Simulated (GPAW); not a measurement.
# Si K ELNES/XANES of diamond-type (Si)₁₋ₓ(Ge)ₓ at x = 0.125 from DFT, part 3 of 3

Aim: the Si K edge in diamond-type (Si)₁₋ₓ(Ge)ₓ at x = 0.125, one member of a composition series.

GPAW 26.7.0; X-ray absorption from dipole matrix elements to empty bands, plane-wave PAW PBE.

So far. Step 5 (Spectrum with XCH, Si atom 1): Main maxima below 24 eV (height): 1.7 eV (1.38), 3.7 eV (1.71), 6.9 eV (1.38), 9.6 eV (1.21), 13.0 eV (1.14) and 17.4 eV (0.87). A K edge sees empty p states on the absorber. Step 5 (Spectrum with XCH, Si atom 1): The total-energy difference is 1851.62 eV. One term is added: -14.97 eV, since the hole is spin-paired here and a spin-polarised one costs that much less in the free atom (computed apart). The photon energy is then 1836.65 eV.

**7. Spectrum with XCH, Ge atom 3**

The holes are 7.7 Å apart. The excited electron is kept in the cell, where it fills the lowest empty states and screens the hole. After the field has converged, empty bands are computed with the density fixed and the dipole matrix elements are summed.

The absorber has 2 Si at 2.38 Å and 2 Si at 2.39 Å (tetrahedral).

Input file xas.py:

```python
import numpy as np
from ase import Atoms
from ase.parallel import parprint, paropen
from gpaw import GPAW, PW, FermiDirac, Mixer, MixerDif, setup_paths
from gpaw.test import gen
setup_paths.insert(0, '.')
gen('Ge', name='fch1s', xcname='PBE', corehole=(1, 0, 1), write_xml=True)
from gpaw.mpi import world
world.barrier()

atoms = Atoms('Si2GeSiGeSi11',
    cell=[[0, 5.459375, 5.459375],
     [5.459375, 0, 5.459375],
     [5.459375, 5.459375, 0]],
    scaled_positions=[[0.9983321, 0.00032, 0.0005169],
     [0.126969, 0.1217958, 0.1221638],
     [0.0010704, 0.0001122, 0.5003962],
     [0.1278325, 0.1263632, 0.6272137],
     [0.0001012, 0.5000523, 0.0008234],
     [0.1257569, 0.6269331, 0.1281512],
     [0.999411, 0.4997086, 0.5015839],
     [0.1280477, 0.6218263, 0.6225488],
     [0.4986888, 0.0011629, 0.9990381],
     [0.623236, 0.1262459, 0.1245517],
     [0.5010601, 0.9998679, 0.4995616],
     [0.6212001, 0.1268111, 0.6256439],
     [0.4990655, 0.501115, 0.0005873],
     [0.6201642, 0.6276901, 0.1262242],
     [0.4997785, 0.5002941, 0.4996664],
     [0.6242987, 0.6249744, 0.6255936]],
    pbc=True)
atoms.calc = calc = GPAW(legacy_gpaw=True, mode=PW(400, force_complex_dtype=True), xc='PBE', setups={2: 'fch1s'},
    kpts={'size': (3, 3, 3), 'gamma': True}, occupations=FermiDirac(0.04),
    charge=-1, mixer=Mixer(0.1, 5, 50), maxiter=150,
    convergence={'density': 0.0001, 'eigenstates': 1e-6}, txt='scf.txt')
energy = atoms.get_potential_energy() + calc.get_reference_energy()
ef = calc.get_fermi_level()
out = dict(energy=energy, fermi=ef, forces=atoms.get_forces().tolist())
parprint(f'all-electron energy {energy:.4f} eV, Fermi level {ef:.4f} eV')
ev = np.array([[calc.get_eigenvalues(k, s) for k in range(len(calc.get_ibz_k_points()))] for s in range(calc.get_number_of_spins())])
out['homo'], out['lumo'], out['counts'] = ev[ev < ef].max(), ev[ev > ef].min(), sorted(set((ev < ef).sum((0, 2)).tolist()))
out['filled'] = (ev[:, 0] < ef).sum(1).tolist()

from ase.units import Ha
from gpaw.xas import dipole_matrix_elements
nb = int(calc.get_number_of_electrons() / 2) + 167
top, nb = nb, nb + 8 + nb // 12
nscf = calc.fixed_density(kpts={'size': (4, 4, 4), 'gamma': True}, nbands=nb,
    convergence={'bands': top, 'eigenstates': 5e-3}, maxiter=60, txt='nscf.txt')
cell = atoms.cell.array
ops = [cell.T @ U.T @ np.linalg.inv(cell.T) for U in nscf.wfs.kd.symmetry.op_scc]
filled = [32]  # bands filled in the ground state, by spin
E = np.arange(-6, 30, 0.1)
fwhm = np.interp(E, [4, 25], [1.96, 3.5])
Y, X, zero, highest = 0, 0, 1e9, 1e9
for spin in range(nscf.get_number_of_spins()):
    wfs = nscf.wfs
    mine = wfs.bd.get_slice()  # this rank's bands
    A = dipole_matrix_elements(wfs.setups[2])
    eps = np.zeros((wfs.kd.nibzkpts, nb))
    d = np.zeros((3, A.shape[1], wfs.kd.nibzkpts, nb), complex)
    for kpt in wfs.kpt_u:
        if kpt.s == spin and 2 in kpt.P_ani:
            eps[kpt.k, mine] = kpt.eps_n * Ha
            d[:, :, kpt.k, mine] = (kpt.weight * wfs.nspins / 2) ** 0.5 * np.inner(A, kpt.P_ani[2])
    world.sum(eps)
    world.sum(d)
    T = np.einsum('amkn,bmkn->abkn', d, d.conj()).real
    T = sum(np.einsum('ai,ijkn,bj->abkn', R, T, R) for R in ops) / len(ops)
    empty = np.ones_like(eps, bool) & (np.arange(nb) >= filled[spin])
    zero, highest = min(zero, eps[empty].min()), min(highest, eps[:, top - 1].min())
    lines = [(eps, T, empty)] if spin == 0 else lines + [(eps, T, empty)]
for eps, T, empty in lines:
    f = np.einsum('aakn->akn', T).reshape(3, -1)
    x = eps.ravel() - zero
    w = np.interp(x, E, fwhm) / 2.35482
    g = np.exp(-0.5 * ((E[:, None] - x) / w) ** 2) / (w * (2 * np.pi) ** 0.5)
    Y = Y + (f * empty.ravel()) @ g.T
    X = X + (f * ~empty.ravel()) @ g.T
out.update(E=E.round(2).tolist(), xas=Y.tolist(), xes=X.tolist(), zero=zero, valid=highest - zero, nk=len(eps), nb=nb)
for i in range(0, len(E), 10):
    parprint(f'{E[i]:7.2f}', *(f'{v:10.3e}' for v in Y[:, i]))
import json
with paropen('out.json', 'w') as f:
    json.dump(out, f)
```

Launch:

```console
> OMP_NUM_THREADS=1 mpirun -n 4 gpaw python xas.py
```

Numbers of over 12 decimals in the logs are rounded to 6 here.

The program printed:

```text
Input parameters:
  charge: -1
  convergence: {density: 0.0001,
                eigenstates: 1e-06}
  kpts: {gamma: True,
         size: (3, 3, 3)}
  maxiter: 150
  mixer: {backend: pulay,
          beta: 0.1,
          method: separate,
          nmaxold: 5,
          weight: 50}
  mode: {ecut: 400.0,
         force_complex_dtype: True,
         name: pw}
  occupations: {fixmagmom: False,
[...]
*p    :     0.508041
*d    :     0.000000
--------------------------------

Diagonalizing with gridspacing h=0.050

state   all-electron     PAW
-------------------------------
4s:      -0.845500    -0.845875
4p:      -0.491959    -0.492291
*d:                   -0.121656
*f:                   -0.021492
-------------------------------
all-electron energy -213550.3820 eV, Fermi level 6.0672 eV
[...]
28.00  1.371e-07  1.374e-07  1.376e-07
  29.00  1.298e-07  1.298e-07  1.302e-07
[key lines of the parts left out:]
Converged after 18 iterations.
Dipole moment: (-23.978736, -23.364118, -23.553417) |e|*Ang
Free energy:    -93.314052
Fermi level: 6.06717
```

Run time: 4.4 min. Hardware: 4 MPI ranks of Arm Neoverse V2, shared host; peak memory 0.63 GiB; 18 min of CPU time.

The Ge K spectrum, Ge atom 3, excited-electron core hole (neutral cell) (energy from the bottom of the conduction band, which holds the excited electron; intensity scaled to a mean of 1 over the first 20 eV):

```
E (eV)  isotropic  ε ∥ x  ε ∥ y
 -2.00       0.00   0.00   0.00
 -1.25       0.01   0.01   0.01
 -0.50       0.07   0.07   0.07
  0.25       0.26   0.24   0.26
  1.00       0.58   0.56   0.59
  1.75       0.92   0.92   0.93
  2.50       1.18   1.20   1.17
  3.25       1.35   1.40   1.33
  4.00       1.38   1.42   1.36
  4.75       1.23   1.24   1.23
  5.50       1.05   1.03   1.06
  6.25       0.98   0.96   1.00
  7.00       1.07   1.04   1.09
  7.75       1.08   1.05   1.10
  8.50       1.00   0.97   1.01
  9.25       1.00   0.99   1.00
 10.00       1.05   1.07   1.05
 10.75       1.05   1.07   1.04
 11.50       1.03   1.04   1.02
 12.25       1.04   1.05   1.04
 13.00       1.08   1.08   1.07
 13.75       1.08   1.09   1.08
 14.50       1.04   1.05   1.03
 15.25       0.96   0.98   0.95
 16.00       0.90   0.92   0.89
 16.75       0.89   0.92   0.88
 17.50       0.91   0.93   0.91
 18.25       0.91   0.91   0.91
 19.00       0.86   0.85   0.86
 19.75       0.80   0.78   0.81
 20.50       0.77   0.75   0.78
 21.25       0.75   0.75   0.76
 22.00       0.73   0.73   0.73
 22.75       0.68   0.68   0.68
 23.50       0.65   0.64   0.65
 24.25       0.65   0.64   0.66
 25.00       0.72   0.71   0.72
 25.75       0.82   0.81   0.82
```

Main maxima below 25 eV (height): 3.8 eV (1.39), 7.4 eV (1.10), 10.2 eV (1.06), 13.4 eV (1.08) and 17.8 eV (0.92). 

The energy difference (zero at 11138 eV) isn't read as a photon energy: for so heavy an absorber the terms left out (the hole's spin, the functional's error) amount to tens of eV or more.

**8. What came out**

```json
{
  "absorber and edge": "Si K, atom 1 of the ground-state input (counted from 1)",
  "surroundings": "1 Si at 2.34 Å, 2 Si at 2.35 Å and 1 Si at 2.36 Å (tetrahedral)",
  "highest intensity below 16 eV": "3.7 eV above the zero, height 1.71",
  "photon energy of the zero, with the added terms": "1836.7 eV (raw 1851.6 eV; uncertain by a few eV)"
}
```

What this shows: The Si K edge of atom 1, with 1 Si at 2.34 Å, 2 Si at 2.35 Å and 1 Si at 2.36 Å (tetrahedral), has its highest intensity of the first 16 eV at 3.7 eV above the zero, near 1840 eV in photon energy (uncertain by a few eV), 1.7 times the mean level of the first 20 eV (Gaussian full width 0.9 eV up to 4 eV, rising linearly to 3.5 eV at 25 eV). The mesh is coarse (0.25 Å⁻¹ between points), so small maxima may be mesh ripples. Lifetime broadening is put in by hand, and intensities beyond about 20 eV depend on it and on the partial waves; weight that the partial waves miss at high energy is lost.

[Banner, clock and machine lines of the logs are left out without a mark of their own.]

[Logs are printed without paths, hosts, clocks, repeated set-up lines and the standing remarks that a program may print on its own settings, such as how far it seeks lower states.]

[Hosts, paths, dates, database ids (printed as entryN), source tags and the programs' standing remarks are cut or masked in the printed files.]

[Lists of maxima count a maximum above −3 eV only where it reaches 4 % of the highest in the window and stands out from its surroundings by 2 % of it (1.5 % where it reaches 55 %); shoulders and weaker maxima are passed over, and of the rest the first, up to two pre-edge ones and the few strongest are named.]
